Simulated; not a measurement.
# Phonon-limited resistivity of Ti2CO (TiC-TiO rocksalt ordered along 001)

Aim: how strongly do electrons couple to phonons in Ti2CO (TiC-TiO rocksalt ordered along 001), and what resistivity does that give?

Calculated with an electronic-structure code; DFT PBE, scalar-relativistic, plane waves, PAW.

The structure was built from a prototype and need not be the compound's stable phase.

## (1) The structure

Symmetry: P4/mmm, No. 123, tetragonal system. The conventional cell has a = 3.009 Å, b = 3.009 Å, c = 4.255 Å, α = 90.00°, β = 90.00°, γ = 90.00°. Nearest to Ti lie 4 C at 2.13 Å and 2 O at 2.13 Å. Nearest to C lie 6 Ti at 2.13 Å. Ti has 2 C at 2.13 Å and 4 O at 2.13 Å nearest. O has 6 Ti at 2.13 Å nearest. Farther neighbours and most contacts between anions are not listed.

## (2) Rough relaxation

The start is far from rest, so a relaxation with loose thresholds does the first part.

File input.yaml:

```yaml
crystal:
  lattice:
    - [2.1275, 2.1275, 0.0]
    - [-2.1275, 2.1275, 0.0]
    - [0.0, 0.0, 4.255]
  atoms:
    - { symbol: Ti, position: [0.0, 0.0, 0.0] }
    - { symbol: C, position: [0.5, 0.5, 0.0] }
    - { symbol: Ti, position: [0.5, 0.5, 0.5] }
    - { symbol: O, position: [0.0, 0.0, 0.5] }
kpoints:
  mp_grid: { grid: [6, 6, 6] }
hamiltonian:
  xc: pbe
scf:
  occupations: { method: gaussian, width: 0.1 }
output:
  forces: true
  stress: true
  eigenvalues: true
relax:
  adjacent_minimum: "off"
  f_tol: 0.05
  max_steps: 80
  cell: { stress_tol: 0.5 }
```

Launch:

```console
> dft run input.yaml --threads 4 --pin off --max-ram 16384MiB --backend cpu --events-out ev --progress --plain --runs-dir out
```

Numbers of over 12 decimals in the logs are rounded to 6 here.

Output:

```text
The last accepted step is kept in <dir> (removed where the run ends without a failure and the disk answers)
Engine: dft, aarch64-unknown-linux-gnu
Pseudopotentials: kind: paw
Pseudopotential: Ti, paw, valence charge 12, recommended cutoff 420 eV (normal), Ti.paw
Pseudopotential: C, paw, valence charge 4, recommended cutoff 420 eV (normal), C.paw
Pseudopotential: O, paw, valence charge 6, recommended cutoff 420 eV (normal), O.paw
Functional definition: PBE
  parameter kappa = 0.804
  parameter beta = 0.066725
  exchange = pbe_x(kappa = kappa, mu = beta*pi^2/3)
  correlation = pbe_c(beta = beta)
Crystal: 4 atoms, lattice volume = 38.518 Å³
Basis set: ecut = 420 eV, 727 PW (Γ), exchange–correlation on 48×48×60 points (8 copies of the dense FFT grid, shifted against one another)
Bands: 21, of which v1, the nominal top of the filled ones, is band 17 counted from 1 (16 counted from 0)
Symmetry: 16 space group operations
Space group: P4/mmm (ITA 123), of the structure as read, at distance tolerance 3.4e-5 Å
k-points: 40 of 216
Non-local potential: Ti, projectors of the file, l = 0: 3, l = 1: 2, l = 2: 3, l = 3: 1
Non-local potential: C, projectors of the file, l = 0: 2, l = 1: 2, l = 2: 1
Non-local potential: O, projectors of the file, l = 0: 2, l = 1: 2, l = 2: 1
PAW form: soft (Blöchl's): semilocal exchange-correlation on the pseudo side does not see the compensation charge
PAW one-centre angular grid: Ti, 590 points (default); XC on 64 Gauss nodes
PAW one-centre angular grid: C, 110 points (default); XC on 64 Gauss nodes
PAW one-centre angular grid: O, 110 points (default); XC on 64 Gauss nodes
Initial density: superposition of atomic densities (neutral atoms: chi_scale 0, normalization atom), corrected by the library's trained network
Initial wavefunctions: pseudopotential atomic-orbital guess
Functional: x = pbe(κ = 0.804, μ = 0.219515), c = pbe(β = 0.066725)
SCF iter   1: F=—  HF=-5821.909091 eV  |F-HF|=—  |Δ(HF+E_count)|=         —  Δρ=8.27e-3  dr2=4.79e-2  ethr=1.77e-3  ⟨swp⟩=4.5  Hψ=3511  notcnv=0
preconditioner: auto → Kerker (q_TF=auto, 2.672 Å⁻¹)  [metal: Δε(μ)=0.036 eV  Ē_g=8.717 eV  σ=0.100 eV  W_gap=0.20  n_scr=14 (ndim 8)  ℏωp=25.4 eV  f_vac=0.000  D(μ)=3.11/eV (n_scr^D=36)]
SCF iter   2: F=—  HF=-5821.903354 eV  |F-HF|=—  |Δ(HF+E_count)|=   5.74e-3  Δρ=3.39e-3  dr2=1.13e-2  ethr=1.41e-4  ⟨swp⟩=1.0  Hψ=1160  notcnv=0
SCF iter   3: F=—  HF=-5821.901847 eV  |F-HF|=—  |Δ(HF+E_count)|=   1.51e-3  Δρ=9.97e-4  dr2=7.20e-4  ethr=3.33e-5  ⟨swp⟩=1.8  Hψ=955  notcnv=0
SCF iter   4: F=—  HF=-5821.901667 eV  |F-HF|=—  |Δ(HF+E_count)|=   1.80e-4  Δρ=3.17e-4  dr2=4.01e-5  ethr=2.12e-6  ⟨swp⟩=2.4  Hψ=1220  notcnv=0
SCF iter   5: F=—  HF=-5821.901568 eV  |F-HF|=—  |Δ(HF+E_count)|=   9.87e-5  Δρ=7.34e-5  dr2=1.57e-6  ethr=1.18e-7  ⟨swp⟩=2.1  Hψ=1272  notcnv=0
SCF iter   6: F=-5821.901568 eV  HF=-5821.901569 eV  |F-HF|=3.57e-8  |Δ(HF+E_count)|=   2.79e-7  Δρ=1.98e-5  dr2=9.69e-8  ethr=2.94e-10  ⟨swp⟩=3.6  Hψ=3499  notcnv=0
SCF 1 converged in 6 iterations: F = -5821.901568 eV  dr2 = 9.69e-8
  greatest PAW one-centre occupation: 0.999 electrons in one spin orbital (limit 2), on the Ti atom at site 0 (counted from 0), in its partial waves of l = 0
relax step   1: F+E_penalty+E_count = -5821.90156850 eV  Δ(F+E_penalty+E_count) = +0.000e0 eV  max|allowed force component| = 1.410e-29 eV/Å  Δτ_max = 0.0000 Å  P = +8.522 GPa  Ω = 38.518 Å³  (6 SCF iters, dr2 threshold 1.00e-7 eV, accepted)
Crystal: 4 atoms, lattice volume = 39.496 Å³
Basis set: ecut = 420 eV, 775 PW (Γ), exchange–correlation on 48×48×60 points (8 copies of the dense FFT grid, shifted against one another)
Initial density: handed on by an earlier stage of this run
Initial wavefunctions: those handed on with the density
iter 1 solved again at ethr=1.24e-4 eV; its pass at ethr=3.10e-3 eV (dr2=4.22e-2 eV) is discarded
SCF iter   1: F=—  HF=-5821.936683 eV  |F-HF|=—  |Δ(HF+E_count)|=         —  Δρ=7.06e-3  dr2=4.25e-2  ethr=1.24e-4  ⟨swp⟩=1.0  Hψ=4917  notcnv=0
preconditioner: auto → Kerker (q_TF=auto, 2.661 Å⁻¹)  [metal: Δε(μ)=0.026 eV  Ē_g=8.573 eV  σ=0.100 eV  W_gap=0.15  n_scr=14 (ndim 8)  ℏωp=25.1 eV  f_vac=0.000  D(μ)=3.67/eV (n_scr^D=36)]
SCF iter   2: F=—  HF=-5821.931374 eV  |F-HF|=—  |Δ(HF+E_count)|=   5.31e-3  Δρ=2.60e-3  dr2=8.04e-3  ethr=1.24e-4  ⟨swp⟩=2.0  Hψ=930  notcnv=0
SCF iter   3: F=—  HF=-5821.930205 eV  |F-HF|=—  |Δ(HF+E_count)|=   1.17e-3  Δρ=7.97e-4  dr2=4.58e-4  ethr=2.37e-5  ⟨swp⟩=2.0  Hψ=963  notcnv=0
SCF iter   4: F=—  HF=-5821.930098 eV  |F-HF|=—  |Δ(HF+E_count)|=   1.07e-4  Δρ=2.18e-4  dr2=3.59e-5  ethr=1.35e-6  ⟨swp⟩=2.2  Hψ=1234  notcnv=0
SCF iter   5: F=—  HF=-5821.929977 eV  |F-HF|=—  |Δ(HF+E_count)|=   1.21e-4  Δρ=8.38e-5  dr2=1.95e-6  ethr=1.06e-7  ⟨swp⟩=2.2  Hψ=1296  notcnv=0
SCF iter   6: F=-5821.929977 eV  HF=-5821.929977 eV  |F-HF|=7.07e-8  |Δ(HF+E_count)|=   1.15e-7  Δρ=2.28e-5  dr2=1.38e-7  ethr=1.18e-9  ⟨swp⟩=5.3  Hψ=3471  notcnv=0
SCF 2 converged in 6 iterations: F = -5821.929977 eV  dr2 = 1.38e-7
relax step   2: F+E_penalty+E_count = -5821.92997702 eV  Δ(F+E_penalty+E_count) = -2.841e-2 eV  max|allowed force component| = 9.111e-29 eV/Å  Δτ_max = 0.0000 Å  P = +1.831 GPa  Ω = 39.496 Å³  energy of the carried Pulay correction = -2.808e-3 eV  (6 SCF iters, dr2 threshold 4.00e-7 eV, accepted)
Crystal: 4 atoms, lattice volume = 39.773 Å³
iter 1 solved again at ethr=9.87e-6 eV; its pass at ethr=3.10e-3 eV (dr2=3.36e-3 eV) is discarded
SCF iter   1: F=—  HF=-5821.931479 eV  |F-HF|=—  |Δ(HF+E_count)|=         —  Δρ=1.99e-3  dr2=3.40e-3  ethr=9.87e-6  ⟨swp⟩=1.0  Hψ=4299  notcnv=0
preconditioner: auto → Kerker (q_TF=auto, 2.658 Å⁻¹)  [metal: Δε(μ)=0.032 eV  Ē_g=8.519 eV  σ=0.100 eV  W_gap=0.18  n_scr=14 (ndim 8)  ℏωp=25.0 eV  f_vac=0.000  D(μ)=3.60/eV (n_scr^D=36)]
SCF iter   2: F=—  HF=-5821.931080 eV  |F-HF|=—  |Δ(HF+E_count)|=   3.99e-4  Δρ=7.74e-4  dr2=6.93e-4  ethr=9.87e-6  ⟨swp⟩=1.8  Hψ=895  notcnv=0
SCF iter   3: F=—  HF=-5821.930978 eV  |F-HF|=—  |Δ(HF+E_count)|=   1.02e-4  Δρ=2.02e-4  dr2=3.14e-5  ethr=2.04e-6  ⟨swp⟩=2.0  Hψ=969  notcnv=0
SCF iter   4: F=—  HF=-5821.930850 eV  |F-HF|=—  |Δ(HF+E_count)|=   1.28e-4  Δρ=5.45e-5  dr2=1.64e-6  ethr=9.24e-8  ⟨swp⟩=2.1  Hψ=1217  notcnv=0
iter 5 did not close the SCF: its close was put off for the readings that it lacked (scf_convergence_deferred on its scf_iter line)
SCF iter   5: F=-5821.930850 eV  HF=-5821.930850 eV  |F-HF|=4.92e-8  |Δ(HF+E_count)|=   3.02e-7  Δρ=1.92e-5  dr2=1.04e-7  ethr=4.84e-9  ⟨swp⟩=2.1  Hψ=1279  notcnv=0
SCF iter   6: F=-5821.930850 eV  HF=-5821.930850 eV  |F-HF|=5.00e-9  |Δ(HF+E_count)|=   4.76e-9  Δρ=5.32e-6  dr2=8.50e-9  ethr=3.06e-10  ⟨swp⟩=2.1  Hψ=2726  notcnv=0
SCF 3 converged in 6 iterations: F = -5821.930850 eV  dr2 = 8.50e-9
relax step   3: F+E_penalty+E_count = -5821.93084968 eV  Δ(F+E_penalty+E_count) = -8.727e-4 eV  max|allowed force component| = 1.479e-29 eV/Å  Δτ_max = 0.0000 Å  P = +0.085 GPa  Ω = 39.773 Å³  energy of the carried Pulay correction = -3.589e-3 eV  (6 SCF iters, dr2 threshold 4.00e-7 eV, accepted)
Initial wavefunctions: pseudopotential atomic-orbital guess (no wavefunctions were taken with the density)
iter 1 solved again at ethr=1.63e-8 eV; its pass at ethr=3.10e-3 eV (dr2=5.53e-6 eV) is discarded
SCF iter   1: F=—  HF=-5821.934917 eV  |F-HF|=—  |Δ(HF+E_count)|=         —  Δρ=4.03e-4  dr2=5.31e-6  ethr=1.63e-8  ⟨swp⟩=2.9  Hψ=5541  notcnv=0
preconditioner: auto → Kerker (q_TF=auto, 2.658 Å⁻¹)  [metal: Δε(μ)=0.016 eV  Ē_g=8.544 eV  σ=0.100 eV  W_gap=0.09  n_scr=14 (ndim 8)  ℏωp=25.0 eV  f_vac=0.000  D(μ)=3.54/eV (n_scr^D=36)]
SCF iter   2: F=—  HF=-5821.934903 eV  |F-HF|=—  |Δ(HF+E_count)|=   1.36e-5  Δρ=2.01e-4  dr2=9.83e-7  ethr=1.56e-8  ⟨swp⟩=2.0  Hψ=1458  notcnv=0
SCF iter   3: F=—  HF=-5821.934937 eV  |F-HF|=—  |Δ(HF+E_count)|=   3.41e-5  Δρ=4.11e-5  dr2=6.07e-8  ethr=2.89e-9  ⟨swp⟩=2.0  Hψ=1042  notcnv=0
iter 4 did not close the SCF: its close was put off for the readings that it lacked (scf_convergence_deferred on its scf_iter line)
SCF iter   4: F=-5821.934939 eV  HF=-5821.934939 eV  |F-HF|=3.55e-9  |Δ(HF+E_count)|=   1.22e-6  Δρ=2.34e-6  dr2=4.01e-10  ethr=1.79e-10  ⟨swp⟩=2.0  Hψ=1096  notcnv=0
iter 5 did not close the SCF: its close was put off for the readings that it lacked (scf_convergence_deferred on its scf_iter line)
SCF iter   5: F=-5821.934939 eV  HF=-5821.934939 eV  |F-HF|=6.37e-12  |Δ(HF+E_count)|=   3.59e-9  Δρ=4.08e-7  dr2=6.37e-11  ethr=1.18e-12  ⟨swp⟩=2.0  Hψ=1120  notcnv=0
SCF iter   6: F=-5821.934939 eV  HF=-5821.934939 eV  |F-HF|=1.82e-12  |Δ(HF+E_count)|=  2.46e-11  Δρ=1.17e-7  dr2=4.99e-12  ethr=1.00e-12  ⟨swp⟩=1.8  Hψ=1938  notcnv=0
SCF 4 converged in 6 iterations: F = -5821.934939 eV  dr2 = 4.99e-12
relax step   4: F+E_penalty+E_count = -5821.93493870 eV  Δ(F+E_penalty+E_count) = -4.089e-3 eV  max|allowed force component| = 9.269e-30 eV/Å  Δτ_max = 0.0000 Å  P = +0.252 GPa  Ω = 39.773 Å³  stress off target by 2.99e-1 GPa  SCF on the basis re-selected at this cell (its energy is not comparable with the rows above)  (6 SCF iters)
basis re-selected at this cell: Δ(F+E_penalty+E_count) = -4.089e-3 eV, ΔP = +0.167 GPa vs the last step (what re-selecting the basis moved, of the pressure what is left beyond the Pulay correction that the steps carried, after the strain that the cell walked since its last selection, with what the two solves' SCF thresholds leave and, on support functions, any second-order correction that the steps lacked; it is no m [...]
SCF converged after 6 iterations
Free energy (F): -5821.934939 eV
Harris-Foulkes:  -5821.934939 eV  (|F-HF|=1.82e-12)
Internal energy: -5821.917217 eV  (E = F + TS)
E sigma→0 (E₀):  -5821.926078 eV
Entropy (-TS):   -0.017722 eV (-4.430 meV/atom)
Fermi energy:    16.430768 eV
--- Per-component energies (eV) ---
  E_band       = -211.764652
  E_kinetic    = 814.375380
  E_local      = -1696.625644  (includes V_loc(G=0)·N_el)
  E_nonlocal   = 88.185707
  E_hartree    = 683.612639
  E_xc         = -320.418839
  E_vxc        = -402.699957  (∫ρ·V_xc dr)
  E_paw        = -2351.332557  (= ΣΔE_a)
  E_vpaw       = -382.228091  (= ΣTr[D̂ρ^β])
  E_aug_tail   = 0.002687  (compensation charges beyond the density's cutoff)
  E_ewald      = -3039.716590
  E_smearing   = -0.017722  (= −TS)
  E_closure    = 0.000000  (closes the sum)
  Σ components = -5821.934939   (vs F -5821.934939, Δ=0.00e0)
--- Forces (eV/Å), atoms counted from 1 ---
  atom   1  Ti    -0.00000000     0.00000000     0.00000000
  atom   2  C      0.00000000     0.00000000     0.00000000
  atom   3  Ti     0.00000000    -0.00000000     0.00000000
  atom   4  O      0.00000000    -0.00000000     0.00000000
  max |Σ_I F_I| component: 1.34e-29 eV/Å
--- Stress (GPa, compression-positive) ---
        0.228319      -0.000000       0.000000
        0.000000       0.228319       0.000000
        0.000000       0.000000       0.299227
  P = ⅓ Tr σ = 0.2520 GPa (2.520 kbar)
--- Band table (eV; the first three rows and the last of 40) ---
  k-point 0: bands = [... 13 lower, 13.4826, 14.8193, 15.8665, 15.8665, 15.9091, 16.4548, 16.4548, 16.9807]
  k-point 1: bands = [... 13 lower, 13.6062, 13.6694, 15.4835, 15.4835, 15.7133, 16.9520, 16.9520, 17.0357]
  k-point 2: bands = [... 13 lower, 12.1645, 13.9488, 15.1018, 15.1018, 15.2310, 17.1748, 17.5954, 17.5954]
  k-point 39: bands = [... 13 lower, 12.2086, 12.2086, 12.6192, 16.6952, 16.6952, 18.0464, 18.0464, 18.1638]
--- Relaxed structure (3 steps of the walk, 3 accepted, 1 SCFs on fresh bases) ---
  F+E_penalty+E_count = -5821.93493870 eV   max|allowed force component| = 9.269e-30 eV/Å   (the final SCF, on the basis selected at the relaxed cell)
  cell:  # Å, volume = 39.7728 Å³
    - [2.149726, 2.149726, 0.0]
    - [-2.149726, 2.149726, 0.0]
    - [0.0, 0.0, 4.303189]
  atoms:
    - { symbol: Ti, position: [0, 0, 0.0] }
    - { symbol: C, position: [0.5, 0.5, 0.0] }
    - { symbol: Ti, position: [0.5, 0.5, 0.5] }
    - { symbol: O, position: [0, 0, 0.5] }
```

The job ended after 2.8 s (4 threads of Arm Neoverse V1, shared host; peak memory 0.36 GiB; 9.8 s of CPU time).

This run has no spin polarisation, although Ti can carry a moment.

The steps of the relaxation:

```
step  energy less that of the first step (eV)  largest force component (eV/Å)  pressure (GPa)  volume (Å³)
   1                                   0.0000                          0.0000            8.52        38.52
   2                                  -0.0284                          0.0000            1.83        39.50
   3                                  -0.0293                          0.0000            0.09        39.77
  4*                                  -0.0334                          0.0000            0.25        39.77
```

Relaxation steps marked * repeat the geometry before them on a plane-wave basis chosen anew for their cell, so energy and pressure can jump there.

Forces are held to the 16 operations that the run works with; a distortion that breaks them can't arise in this run.

```csv
"conventional cell, symmetrised",before,after,change
a (Å),3.009,3.040,+1.0 %
b (Å),3.009,3.040,+1.0 %
c (Å),4.255,4.303,+1.1 %
volume (Å³/atom),9.63,9.94,+3.3 %
```

Final coordinates:

```cif
data_structure
_symmetry_space_group_name_H-M 'P 1'
_symmetry_Int_Tables_number 1
_cell_length_a 3.0402
_cell_length_b 3.0402
_cell_length_c 4.3032
_cell_angle_alpha 90.000
_cell_angle_beta 90.000
_cell_angle_gamma 90.000
_cell_volume 39.77
loop_
_atom_site_label
_atom_site_type_symbol
_atom_site_fract_x
_atom_site_fract_y
_atom_site_fract_z
_atom_site_occupancy
Ti1 Ti 0.00000 0.00000 0.00000 1
C2 C 0.50000 0.50000 0.00000 1
Ti3 Ti 0.50000 0.50000 0.50000 1
O4 O 0.00000 0.00000 0.50000 1
```

This step gave:

```yaml
pressure: 0.2520 GPa
volume_per_atom: 9.943 Å³
metallic_on_mesh: yes
gap_on_the_k_mesh: 0 eV
```

The largest force is now zero by symmetry and the largest stress component 0.30 GPa.

## (3) Relaxing cell and atoms

The structure is brought to rest under this functional.

input.yaml, the sections that differ from step 2:

```yaml
crystal:
  lattice:
    - [2.1497256764, 2.1497256764, 0.0]
    - [-2.1497256764, 2.1497256764, 0.0]
    - [0.0, 0.0, 4.3031889432]
  atoms:
    - { symbol: Ti, position: [0.0, 0.0, 0.0] }
    - { symbol: C, position: [0.5, 0.5, 0.0] }
    - { symbol: Ti, position: [0.5, 0.5, 0.5] }
    - { symbol: O, position: [0.0, 0.0, 0.5] }
kpoints:
  mp_grid: { grid: [10, 10, 8] }
relax:
  adjacent_minimum: "off"
  f_tol: 0.005
  max_steps: 80
  cell: { stress_tol: 0.05 }
# hamiltonian, scf, output: as in step 2
```

Output:

```text
[the first part of the log is left out]
  E_vpaw       = -382.198395  (= ΣTr[D̂ρ^β])
  E_aug_tail   = 0.002689  (compensation charges beyond the density's cutoff)
  E_ewald      = -3039.164998
  E_smearing   = -0.010328  (= −TS)
  E_closure    = 0.000000  (closes the sum)
  Σ components = -5821.952083   (vs F -5821.952083, Δ=0.00e0)
[...]
--- Stress (GPa, compression-positive) ---
        0.019659       0.000000       0.000000
       -0.000000       0.019659       0.000000
        0.000000       0.000000       0.030329
  P = ⅓ Tr σ = 0.0232 GPa (0.232 kbar)
--- Band table (eV; the first three rows and the last of 105) ---
[...]
--- Relaxed structure (3 steps of the walk, 3 accepted, 1 SCFs on fresh bases) ---
[...]
cell:  # Å, volume = 39.7949 Å³
    - [2.151340, 2.151340, 0.0]
    - [-2.151340, 2.151340, 0.0]
    - [0.0, 0.0, 4.299117]
  atoms:
    - { symbol: Ti, position: [0, 0, 0.0] }
    - { symbol: C, position: [0.5, 0.5, 0.0] }
    - { symbol: Ti, position: [0.5, 0.5, 0.500000] }
    - { symbol: O, position: [0, 0, 0.500000] }
```

Run time: 6.2 s. Hardware: 4 threads; peak memory 0.41 GiB.

Little changed from the start: no atom moved by 0.005 Å and no cell edge by 0.1 %.

Numbers from this step:

* pressure: 0.02322 GPa
* volume per atom: 9.949 Å³

The largest force is now zero by symmetry and the largest stress component 0.030 GPa.

## (4) Tight relaxation

No force is left; the cell is relaxed once more with another smearing and tight thresholds.

File input.yaml:

```yaml
crystal:
  lattice:
    - [2.1513404923, 2.1513404923, 0.0]
    - [-2.1513404923, 2.1513404923, 0.0]
    - [0.0, 0.0, 4.2991168457]
  atoms:
    - { symbol: Ti, position: [0.0, 0.0, 0.0] }
    - { symbol: C, position: [0.5, 0.5, 0.0] }
    - { symbol: Ti, position: [0.5, 0.5, 0.5] }
    - { symbol: O, position: [0.0, 0.0, 0.5] }
kpoints:
  mp_grid: { grid: [10, 10, 6] }
hamiltonian:
  xc: pbe
scf:
  occupations: { method: methfessel_paxton, width: 0.2 }
output:
  forces: true
  stress: true
  eigenvalues: true
relax:
  adjacent_minimum: "off"
  f_tol: 0.001
  max_steps: 60
  cell: { stress_tol: 0.01 }
```

Output:

```text
[the first part of the log is left out]
  E_vpaw       = -382.179922  (= ΣTr[D̂ρ^β])
  E_aug_tail   = 0.002690  (compensation charges beyond the density's cutoff)
  E_ewald      = -3039.070527
  E_smearing   = -0.000273  (= −TS)
  E_closure    = -0.000000  (closes the sum)
  Σ components = -5821.943684   (vs F -5821.943684, Δ=0.00e0)
[...]
--- Stress (GPa, compression-positive) ---
       -0.008614       0.000000       0.000000
        0.000000      -0.008614       0.000000
        0.000000       0.000000       0.002450
  P = ⅓ Tr σ = -0.0049 GPa (-0.049 kbar)
--- Band table (eV; the first three rows and the last of 84) ---
[...]
--- Relaxed structure (4 steps of the walk, 4 accepted, 1 SCFs on fresh bases) ---
[...]
cell:  # Å, volume = 39.7978 Å³
    - [2.149256, 2.149256, 0.0]
    - [-2.149256, 2.149256, 0.0]
    - [0.0, 0.0, 4.307767]
  atoms:
    - { symbol: Ti, position: [0, 0, 0.0] }
    - { symbol: C, position: [0.5, 0.5, 0.0] }
    - { symbol: Ti, position: [0.5, 0.5, 0.500000] }
    - { symbol: O, position: [0, 0, 0.500000] }
```

Elapsed: 5.9 s, on 4 threads; peak memory 0.4 GiB.

Step by step:

```
step  energy less that of the first step (eV)  largest force component (eV/Å)  pressure (GPa)  volume (Å³)
   1                                   0.0000                          0.0000            0.02        39.79
   2                                  -0.0002                          0.0000            0.00        39.80
   3                                  -0.0003                          0.0000            0.01        39.80
   4                                  -0.0003                          0.0000           -0.01        39.80
   5                                  -0.0003                          0.0000            0.00        39.80
```

The log counts 1 steps on a newly chosen plane-wave basis, not all of them marked here; energy and pressure can jump at such steps.

```
conventional cell, symmetrised  before  after  change
                         a (Å)   3.042  3.040  -0.1 %
                         b (Å)   3.042  3.040  -0.1 %
                         c (Å)   4.299  4.308  +0.2 %
              volume (Å³/atom)    9.95   9.95  +0.0 %
```

The relaxed structure:

```cif
data_structure
_symmetry_space_group_name_H-M 'P 1'
_symmetry_Int_Tables_number 1
_cell_length_a 3.0395
_cell_length_b 3.0395
_cell_length_c 4.3078
_cell_angle_alpha 90.000
_cell_angle_beta 90.000
_cell_angle_gamma 90.000
_cell_volume 39.80
loop_
_atom_site_label
_atom_site_type_symbol
_atom_site_fract_x
_atom_site_fract_y
_atom_site_fract_z
_atom_site_occupancy
Ti1 Ti 0.00000 0.00000 0.00000 1
C2 C 0.50000 0.50000 0.00000 1
Ti3 Ti 0.50000 0.50000 0.50000 1
O4 O 0.00000 0.00000 0.50000 1
```

Numbers from this step:

```
pressure : -0.004926 GPa
```

The largest force is now zero by symmetry and the largest stress component 0.0086 GPa, small enough for phonons.

(Part 1 of 3 ends here.)

[Logs are printed without paths, hosts, clocks, repeated set-up lines and the standing remarks that a program may print on its own settings, such as how far it seeks lower states.]

[Hosts, paths, dates, database ids (printed as entryN), source tags and the programs' standing remarks are cut or masked in the printed files.]
